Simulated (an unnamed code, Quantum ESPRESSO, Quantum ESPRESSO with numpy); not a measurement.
# Quantum ESPRESSO and the unnamed code on the carriers of CsH (invented, h-BN type), part 3 of 4

How far can the band-edge numbers of CsH (invented, h-BN type) be trusted? Compute them twice, with different programs.

Quantum ESPRESSO 7.5 and the unnamed code; DFT LDA, scalar-relativistic, plane waves, PseudoDojo stringent norm-conserving pseudopotentials (the session's first sound run).

So far. Step 2 (Ground state, Quantum ESPRESSO): At this level the gap is 2.56 eV on the k-mesh of the self-consistent run, which can miss the band edges. Step 4 (Effective masses, Quantum ESPRESSO): The refined gap is 2.544 eV, 13 meV under the value on the ground-state mesh, which misses an extremum. Spin–orbit coupling is left out, and with these heavy atoms it can move the edges and change the masses.

## 6. Deformation potentials, Quantum ESPRESSO

Levels of different cells share no zero. Differences between bands need none; single edges are taken against the potential at the nuclei and a deep semicore band.

Numbers from this step:

* modulus for uniform scaling (Voigt): 9.3 GPa
* conduction volume potential: 0.843 eV, from the deepest semicore band
* valence volume potential: -0.044 eV, from the deepest semicore band
* longitudinal constants: 13.3, 13.3, 28.9 GPa, along x, y and z of the run's Cartesian frame, ions relaxed
* effective acoustic potentials: 1.06, 0.76 eV, electrons and holes, as the scattering model takes them: the volume part, with a shear part where a uniaxial potential or b and d were obtained; below cubic symmetry the r.m.s. over the strain directions that were run, each counted once
* bulk modulus: 9.2 GPa
* volume deformation potential of the gap: 0.886 eV, dE_gap/dlnV
* pressure coefficient of the gap: -85.9 meV/GPa

Central differences at +-0.01; hydro per unit volume strain; mean over a degenerate set; potential at the nuclei: smooth potential under a Gaussian of 0.2 Å, mean over atoms; neither reference gives absolute potentials. Deformation, by row:

| strain | band | point | kx (Å⁻¹) | ky (Å⁻¹) | kz (Å⁻¹) | dE/d(strain), from the electrostatic potential at the nuclei (eV) | the same from the deepest semicore band (eV) | lowest branch less the mean (eV) | highest branch less the mean (eV) |
| --- | --- | --- | --- | --- | --- | --- | --- | --- | --- |
| hydro | conduction | (0,0.34,0.36) | -0.417 | 0.241 | -0.376 | 0.957 | 0.843 | - | - |
| hydro | valence | H | 0.411 | -0.712 | -0.517 | 0.07 | -0.044 | 0 | 0 |
| xx | conduction | (0,0.34,0.36) | -0.417 | 0.241 | -0.376 | 0.23 | 0.225 | - | - |
| xx | conduction | (0,0.34,0.36) | 0 | -0.481 | -0.376 | 1.588 | 1.583 | - | - |
| xx | valence | H | 0.411 | -0.712 | -0.517 | 0.432 | 0.427 | 0 | 0 |
| zz | conduction | (0,0.34,0.36) | -0.417 | 0.241 | -0.376 | 1.511 | 1.177 | - | - |
| zz | valence | H | 0.411 | -0.712 | -0.517 | -0.65 | -0.984 | 0 | 0 |

One per cent more volume, by uniform scaling, moves the gap of 2.54 eV by +9 meV.

## 7. Zone-centre phonons and dielectric response, Quantum ESPRESSO

The response to fields and displacements at Γ gives ε∞, the Born charges and the optical modes.

This step: DFT LDA, scalar-relativistic, plane waves, PseudoDojo stringent norm-conserving pseudopotentials (Quantum ESPRESSO 7.5).

ph.in

```
phonons
&inputph
   prefix = 'x'
   outdir = './tmp'
   fildyn = 'g.dyn'
   tr2_ph = 1.0d-16
   epsil = .true.
/
0.000000000 0.000000000 0.000000000
```

scf.in

```
&control
   calculation = 'scf'
   prefix = 'x'
   outdir = './tmp'
   pseudo_dir = './pseudo'
   tprnfor = .true.
   tstress = .true.
/
&system
   ibrav = 0
   nat = 4
   ntyp = 2
   ecutwfc = 74.0
   occupations = 'fixed'
   nbnd = 12
/
&electrons
   conv_thr = 1.0d-12
   mixing_beta = 0.7
   electron_maxstep = 100
/
ATOMIC_SPECIES
 Cs    132.9055  Cs.upf
 H       1.0080  H.upf
CELL_PARAMETERS angstrom
     5.091746540    0.000000000    0.000000000
    -2.545873270    4.409581853    0.000000000
     0.000000000    0.000000000    6.076500607
ATOMIC_POSITIONS crystal
 Cs     0.333333333   0.666666667   0.250000000
 Cs     0.666666667   0.333333333   0.750000000
 H      0.666666667   0.333333333   0.250000000
 H      0.333333333   0.666666667   0.750000000
K_POINTS automatic
 6 6 4 0 0 0
```

On the command line:

```bash
OMP_NUM_THREADS=1 mpirun -n 4 ph.x -nk 4 -in ph.in > ph.out
```

Log:

```text
[banner, memory and clock lines left out]
Program PHONON v.7.5

     ./tmp/x.save/

     IMPORTANT: XC functional enforced from input :
     Exchange-correlation= PW
                           (   1   4   0   0   0   0   0)
     Any further DFT definition will be discarded
     Please, verify this is what you really want

     G-vector sticks info

     Reading collected, re-writing distributed wavefunctions in ./tmp/

     Number and degeneracy of irreps per q-point
       N         xq(1)         xq(2)         xq(3)   N irreps
       1   0.000000000   0.000000000   0.000000000       8
        1   1   2   2   1   1   2   2

     Calculation of q =    0.0000000   0.0000000   0.0000000

     phonons

     bravais-lattice index     =            0
     lattice parameter (alat)  =       9.6220  a.u.
     unit-cell volume          =     920.6919 (a.u.)^3
     number of atoms/cell      =            4
     number of atomic types    =            2
     kinetic-energy cut-off    =      74.0000  Ry
     charge density cut-off    =     296.0000  Ry
     convergence threshold     =      1.0E-16
     beta                      =       0.7000
     number of iterations used =            4
     Exchange-correlation= PW
                           (   1   4   0   0   0   0   0)

     celldm(1)=    9.62201  celldm(2)=    0.00000  celldm(3)=    0.00000
     celldm(4)=    0.00000  celldm(5)=    0.00000  celldm(6)=    0.00000

     crystal axes: (cart. coord. in units of alat)
               a(1) = (  1.0000  0.0000  0.0000 )
               a(2) = ( -0.5000  0.8660  0.0000 )
               a(3) = (  0.0000  0.0000  1.1934 )

     reciprocal axes: (cart. coord. in units 2 pi/alat)
               b(1) = (  1.0000  0.5774 -0.0000 )
               b(2) = (  0.0000  1.1547  0.0000 )
               b(3) = (  0.0000 -0.0000  0.8379 )

     Atoms inside the unit cell:

     Cartesian axes

     site n.  atom      mass           positions (alat units)
        1  Cs    132.9055   tau(    1) = (   -0.00000    0.57735    0.29835  )
        2  Cs    132.9055   tau(    2) = (    0.50000    0.28868    0.89505  )
        3  H       1.0080   tau(    3) = (    0.50000    0.28868    0.29835  )
        4  H       1.0080   tau(    4) = (   -0.00000    0.57735    0.89505  )

     Computing dynamical matrix for
                    q = (   0.0000000   0.0000000   0.0000000 )

     25 Sym.Ops. (with q -> -q+G )

     G cutoff =  694.1659  (  79089 G-vectors)     FFT grid: ( 54, 54, 64)
     number of k points=    21
                       cart. coord. in units 2pi/alat
        k(    1) = (   0.0000000   0.0000000   0.0000000), wk =   0.0138889
        k(    2) = (   0.0000000   0.0000000   0.2094851), wk =   0.0277778
        k(    3) = (   0.0000000   0.0000000  -0.4189703), wk =   0.0138889
        k(    4) = (   0.0000000   0.1924501   0.0000000), wk =   0.0833333
        k(    5) = (   0.0000000   0.1924501   0.2094851), wk =   0.1666667
        k(    6) = (   0.0000000   0.1924501  -0.4189703), wk =   0.0833333
        k(    7) = (   0.0000000   0.3849002   0.0000000), wk =   0.0833333
        k(    8) = (   0.0000000   0.3849002   0.2094851), wk =   0.1666667
        k(    9) = (   0.0000000   0.3849002  -0.4189703), wk =   0.0833333
        k(   10) = (   0.0000000  -0.5773503   0.0000000), wk =   0.0416667
        k(   11) = (   0.0000000  -0.5773503   0.2094851), wk =   0.0833333
        k(   12) = (   0.0000000  -0.5773503  -0.4189703), wk =   0.0416667
        k(   13) = (   0.1666667   0.2886751   0.0000000), wk =   0.0833333
        k(   14) = (   0.1666667   0.2886751   0.2094851), wk =   0.1666667
        k(   15) = (   0.1666667   0.2886751  -0.4189703), wk =   0.0833333
        k(   16) = (   0.1666667   0.4811252   0.0000000), wk =   0.1666667
        k(   17) = (   0.1666667   0.4811252   0.2094851), wk =   0.3333333
        k(   18) = (   0.1666667   0.4811252  -0.4189703), wk =   0.1666667
        k(   19) = (   0.3333333   0.5773503   0.0000000), wk =   0.0277778
        k(   20) = (   0.3333333   0.5773503   0.2094851), wk =   0.0555556
        k(   21) = (   0.3333333   0.5773503  -0.4189703), wk =   0.0277778

     PseudoPot. # 1 for Cs read from file:
     ./pseudo/Cs.upf
     Pseudo is Norm-conserving + core correction, Zval =  9.0
     Using radial grid of 2328 points,  8 beta functions with:
                l(1) =   0
                l(2) =   0
                l(3) =   1
                l(4) =   1
                l(5) =   2
                l(6) =   2
                l(7) =   3
                l(8) =   3

     PseudoPot. # 2 for H  read from file:
     ./pseudo/H.upf
     Pseudo is Norm-conserving, Zval =  1.0
     Using radial grid of 1180 points,  3 beta functions with:
                l(1) =   0
                l(2) =   0
                l(3) =   1

     Mode symmetry, D_6h(6/mmm) point group:

     Electric field:
     Dielectric constant
     Born effective charges as d Force / d E

     Atomic displacements:
     There are    8 irreducible representations

     Representation     1      1 modes -  To be done

     Representation     2      1 modes -  To be done

     Representation     3      2 modes -  To be done

     Representation     4      2 modes -  To be done

     Representation     5      1 modes -  To be done

     Representation     6      1 modes -  To be done

     Representation     7      2 modes -  To be done

     Representation     8      2 modes -  To be done

     Alpha used in Ewald sum =   2.8000

     Electric Fields Calculation

      thresh= 1.000E-02 alpha_mix =  0.700 |ddv_scf|^2 =  7.317E-08

      thresh= 2.705E-05 alpha_mix =  0.700 |ddv_scf|^2 =  6.785E-09

      thresh= 8.237E-06 alpha_mix =  0.700 |ddv_scf|^2 =  9.053E-11

      thresh= 9.515E-07 alpha_mix =  0.700 |ddv_scf|^2 =  5.070E-12

      thresh= 2.252E-07 alpha_mix =  0.700 |ddv_scf|^2 =  9.202E-14

      thresh= 3.033E-08 alpha_mix =  0.700 |ddv_scf|^2 =  4.572E-15

      thresh= 6.762E-09 alpha_mix =  0.700 |ddv_scf|^2 =  1.018E-16

      thresh= 1.009E-09 alpha_mix =  0.700 |ddv_scf|^2 =  2.068E-18

     End of electric fields calculation

          Dielectric constant in cartesian axis

          (       2.991564992       0.000000000       0.000000000 )
          (      -0.000000000       2.991564992      -0.000000000 )
          (       0.000000000       0.000000000       3.146345444 )

          Effective charges (d Force / dE) in cartesian axis without acoustic sum rule applied (asr)

           atom    1  Cs    Mean Z*:        1.01198
      Ex  (        0.95920       -0.00000        0.00000 )
      Ey  (       -0.00000        0.95920       -0.00000 )
      Ez  (        0.00000        0.00000        1.11756 )
[...]
Ey  (       -0.00000       -0.95936        0.00000 )
      Ez  (        0.00000        0.00000       -1.13728 )
           atom    4  H     Mean Z*:       -1.01867
      Ex  (       -0.95936       -0.00000       -0.00000 )
      Ey  (       -0.00000       -0.95936        0.00000 )
      Ez  (        0.00000        0.00000       -1.13728 )

          Effective charges Sum: Mean:       -0.01338
             -0.00034       -0.00000        0.00000
             -0.00000       -0.00034        0.00000
             -0.00000       -0.00000       -0.03946

          Effective charges (d Force / dE) in cartesian axis with asr applied:
           atom    1  Cs    Mean Z*:        1.01533
      E*x (        0.95928       -0.00000        0.00000 )
      E*y (       -0.00000        0.95928       -0.00000 )
      E*z (       -0.00000       -0.00000        1.12742 )
           atom    2  Cs    Mean Z*:        1.01533
      E*x (        0.95928       -0.00000        0.00000 )
      E*y (       -0.00000        0.95928       -0.00000 )
      E*z (       -0.00000        0.00000        1.12742 )
           atom    3  H     Mean Z*:       -1.01533
      E*x (       -0.95928        0.00000       -0.00000 )
      E*y (        0.00000       -0.95928        0.00000 )
      E*z (        0.00000        0.00000       -1.12742 )
           atom    4  H     Mean Z*:       -1.01533
      E*x (       -0.95928        0.00000       -0.00000 )
      E*y (        0.00000       -0.95928        0.00000 )
      E*z (       -0.00000       -0.00000       -1.12742 )

     Representation #   1 mode #   1

     Self-consistent Calculation

      thresh= 1.000E-02 alpha_mix =  0.700 |ddv_scf|^2 =  2.820E-06

      thresh= 1.679E-04 alpha_mix =  0.700 |ddv_scf|^2 =  1.686E-06

      thresh= 1.298E-04 alpha_mix =  0.700 |ddv_scf|^2 =  1.150E-09

      thresh= 3.391E-06 alpha_mix =  0.700 |ddv_scf|^2 =  3.876E-12

      thresh= 1.969E-07 alpha_mix =  0.700 |ddv_scf|^2 =  5.749E-14

      thresh= 2.398E-08 alpha_mix =  0.700 |ddv_scf|^2 =  3.383E-16

      thresh= 1.839E-09 alpha_mix =  0.700 |ddv_scf|^2 =  2.526E-18

     End of self-consistent calculation

     Convergence has been achieved

     Representation #   2 mode #   2

     Self-consistent Calculation

      thresh= 1.000E-02 alpha_mix =  0.700 |ddv_scf|^2 =  6.946E-08

[...]
End of self-consistent calculation

     Convergence has been achieved

     Representation #   3 modes #   3   4

     Self-consistent Calculation

[...]
End of self-consistent calculation

     Convergence has been achieved

     Representation #   4 modes #   5   6

     Self-consistent Calculation

[...]
End of self-consistent calculation

     Convergence has been achieved

     Representation #   5 mode #   7

     Self-consistent Calculation

[...]
End of self-consistent calculation

     Convergence has been achieved

     Representation #   6 mode #   8

     Self-consistent Calculation

[...]
End of self-consistent calculation

     Convergence has been achieved

     Representation #   7 modes #   9  10

     Self-consistent Calculation

[...]
thresh= 2.017E-08 alpha_mix =  0.700 |ddv_scf|^2 =  1.095E-15

      thresh= 3.308E-09 alpha_mix =  0.700 |ddv_scf|^2 =  4.870E-18

     End of self-consistent calculation

     Convergence has been achieved

     Representation #   8 modes #  11  12

     Self-consistent Calculation

      thresh= 1.000E-02 alpha_mix =  0.700 |ddv_scf|^2 =  7.646E-08

      thresh= 2.765E-05 alpha_mix =  0.700 |ddv_scf|^2 =  7.306E-09

      thresh= 8.547E-06 alpha_mix =  0.700 |ddv_scf|^2 =  9.004E-11

      thresh= 9.489E-07 alpha_mix =  0.700 |ddv_scf|^2 =  5.087E-14

      thresh= 2.256E-08 alpha_mix =  0.700 |ddv_scf|^2 =  1.545E-15

      thresh= 3.931E-09 alpha_mix =  0.700 |ddv_scf|^2 =  8.952E-18

     End of self-consistent calculation

     Convergence has been achieved

     Number of q in the star =    1
     List of q in the star:
          1   0.000000000   0.000000000   0.000000000

          Dielectric constant in cartesian axis

          (       2.991564992       0.000000000       0.000000000 )
          (      -0.000000000       2.991564992      -0.000000000 )
          (       0.000000000       0.000000000       3.146345444 )

          Effective charges (d Force / dE) in cartesian axis without acoustic sum rule applied (asr)

           atom    1  Cs    Mean Z*:        1.01198
      Ex  (        0.95920       -0.00000        0.00000 )
      Ey  (       -0.00000        0.95920       -0.00000 )
      Ez  (        0.00000        0.00000        1.11756 )
           atom    2  Cs    Mean Z*:        1.01198
      Ex  (        0.95920       -0.00000        0.00000 )
      Ey  (       -0.00000        0.95920       -0.00000 )
      Ez  (        0.00000        0.00000        1.11756 )
           atom    3  H     Mean Z*:       -1.01867
      Ex  (       -0.95936       -0.00000       -0.00000 )
      Ey  (       -0.00000       -0.95936        0.00000 )
      Ez  (        0.00000        0.00000       -1.13728 )
           atom    4  H     Mean Z*:       -1.01867
      Ex  (       -0.95936       -0.00000       -0.00000 )
      Ey  (       -0.00000       -0.95936        0.00000 )
      Ez  (        0.00000        0.00000       -1.13728 )

          Effective charges Sum: Mean:       -0.01338
             -0.00034       -0.00000        0.00000
             -0.00000       -0.00034        0.00000
             -0.00000       -0.00000       -0.03946

          Effective charges (d Force / dE) in cartesian axis with asr applied:
           atom    1  Cs    Mean Z*:        1.01533
      E*x (        0.95928       -0.00000        0.00000 )
      E*y (       -0.00000        0.95928       -0.00000 )
      E*z (       -0.00000       -0.00000        1.12742 )
           atom    2  Cs    Mean Z*:        1.01533
      E*x (        0.95928       -0.00000        0.00000 )
      E*y (       -0.00000        0.95928       -0.00000 )
      E*z (       -0.00000        0.00000        1.12742 )
           atom    3  H     Mean Z*:       -1.01533
      E*x (       -0.95928        0.00000       -0.00000 )
      E*y (        0.00000       -0.95928        0.00000 )
      E*z (        0.00000        0.00000       -1.12742 )
           atom    4  H     Mean Z*:       -1.01533
      E*x (       -0.95928        0.00000       -0.00000 )
      E*y (        0.00000       -0.95928        0.00000 )
      E*z (       -0.00000       -0.00000       -1.12742 )

     Diagonalizing the dynamical matrix

     q = (    0.000000000   0.000000000   0.000000000 )

 **************************************************************************
     freq (    1) =      -0.071121 [THz] =      -2.372350 [cm-1]
     freq (    2) =       0.048570 [THz] =       1.620128 [cm-1]
     freq (    3) =       0.048570 [THz] =       1.620128 [cm-1]
     freq (    4) =       0.925897 [THz] =      30.884604 [cm-1]
     freq (    5) =       0.925897 [THz] =      30.884604 [cm-1]
     freq (    6) =       1.752704 [THz] =      58.463918 [cm-1]
     freq (    7) =      13.955593 [THz] =     465.508460 [cm-1]
     freq (    8) =      15.560808 [THz] =     519.052677 [cm-1]
     freq (    9) =      16.549623 [THz] =     552.036013 [cm-1]
     freq (   10) =      16.549623 [THz] =     552.036013 [cm-1]
     freq (   11) =      16.705743 [THz] =     557.243607 [cm-1]
     freq (   12) =      16.705743 [THz] =     557.243607 [cm-1]
 **************************************************************************

     Mode symmetry, D_6h(6/mmm) point group:

     freq (   1-   1) =         -2.4  [cm-1]   --> A_2u            I
     freq (   2-   3) =          1.6  [cm-1]   --> E_1u            I
     freq (   4-   5) =         30.9  [cm-1]   --> E_2g            R
     freq (   6-   6) =         58.5  [cm-1]   --> B_1g
     freq (   7-   7) =        465.5  [cm-1]   --> A_2u            I
     freq (   8-   8) =        519.1  [cm-1]   --> B_1g
     freq (   9-  10) =        552.0  [cm-1]   --> E_2g            R
     freq (  11-  12) =        557.2  [cm-1]   --> E_1u            I
```

ε∞:

```
2.99 0.00 0.00
0.00 2.99 0.00
0.00 0.00 3.15
```

Born charge (rows field, columns displacement), before the sum rule (e), principal values of the symmetric part by kind of site:

| atom | atoms with these values | low | middle | high | mean |
| --- | --- | --- | --- | --- | --- |
| Cs1 | 2 | 0.96 | 0.96 | 1.12 | 1.01 |
| H3 | 2 | -1.14 | -0.96 | -0.96 | -1.02 |

In full for H3:

```
-0.96  0.00  0.00
 0.00 -0.96  0.00
 0.00  0.00 -1.14
```

Normalised displacements of the dynamical-matrix file; no sum rule. The modes at Γ (shares of kinetic energy by element, %):

```csv
mode,frequency (cm⁻¹),symmetry,Cs %,H %
1,-2.4,A_2u I,99,1
2,1.6,E_1u I,99,1
3,1.6,E_1u I,99,1
4,30.9,E_2g R,99,1
5,30.9,E_2g R,99,1
6,58.5,B_1g,100,0
7,465.5,A_2u I,1,99
8,519.1,B_1g,0,100
9,552.0,E_2g R,1,99
10,552.0,E_2g R,1,99
11,557.2,E_1u I,1,99
12,557.2,E_1u I,1,99
```

Displacements in mode 5 (30.9 cm⁻¹), the largest set to 1:
```
Cs1  0.00  1.00  0.00
Cs2  0.00 -1.00  0.00
H3   0.00  0.89  0.00
H4   0.00 -0.89  0.00
```

Displacements in mode 7 (465.5 cm⁻¹), the largest set to 1:
```
Cs1  0.00  0.00  0.01
Cs2  0.00  0.00  0.01
H3   0.00  0.00 -1.00
H4   0.00  0.00 -1.00
```

The principal values of the ε∞ are 2.99, 2.99 and 3.15. Mean Born charge (rows field, columns displacement), before the sum rule: Cs1 1.01, H3 -1.02 e.

(Continued in part 4 of 4.)

[Launcher and loader lines and one remark on files are left out of these logs.]

[Logs are printed without paths, hosts, clocks, repeated set-up lines and the standing remarks that a program may print on its own settings, such as how far it seeks lower states.]

[Hosts, paths, dates, database ids (printed as entryN), source tags and the programs' standing remarks are cut or masked in the printed files.]
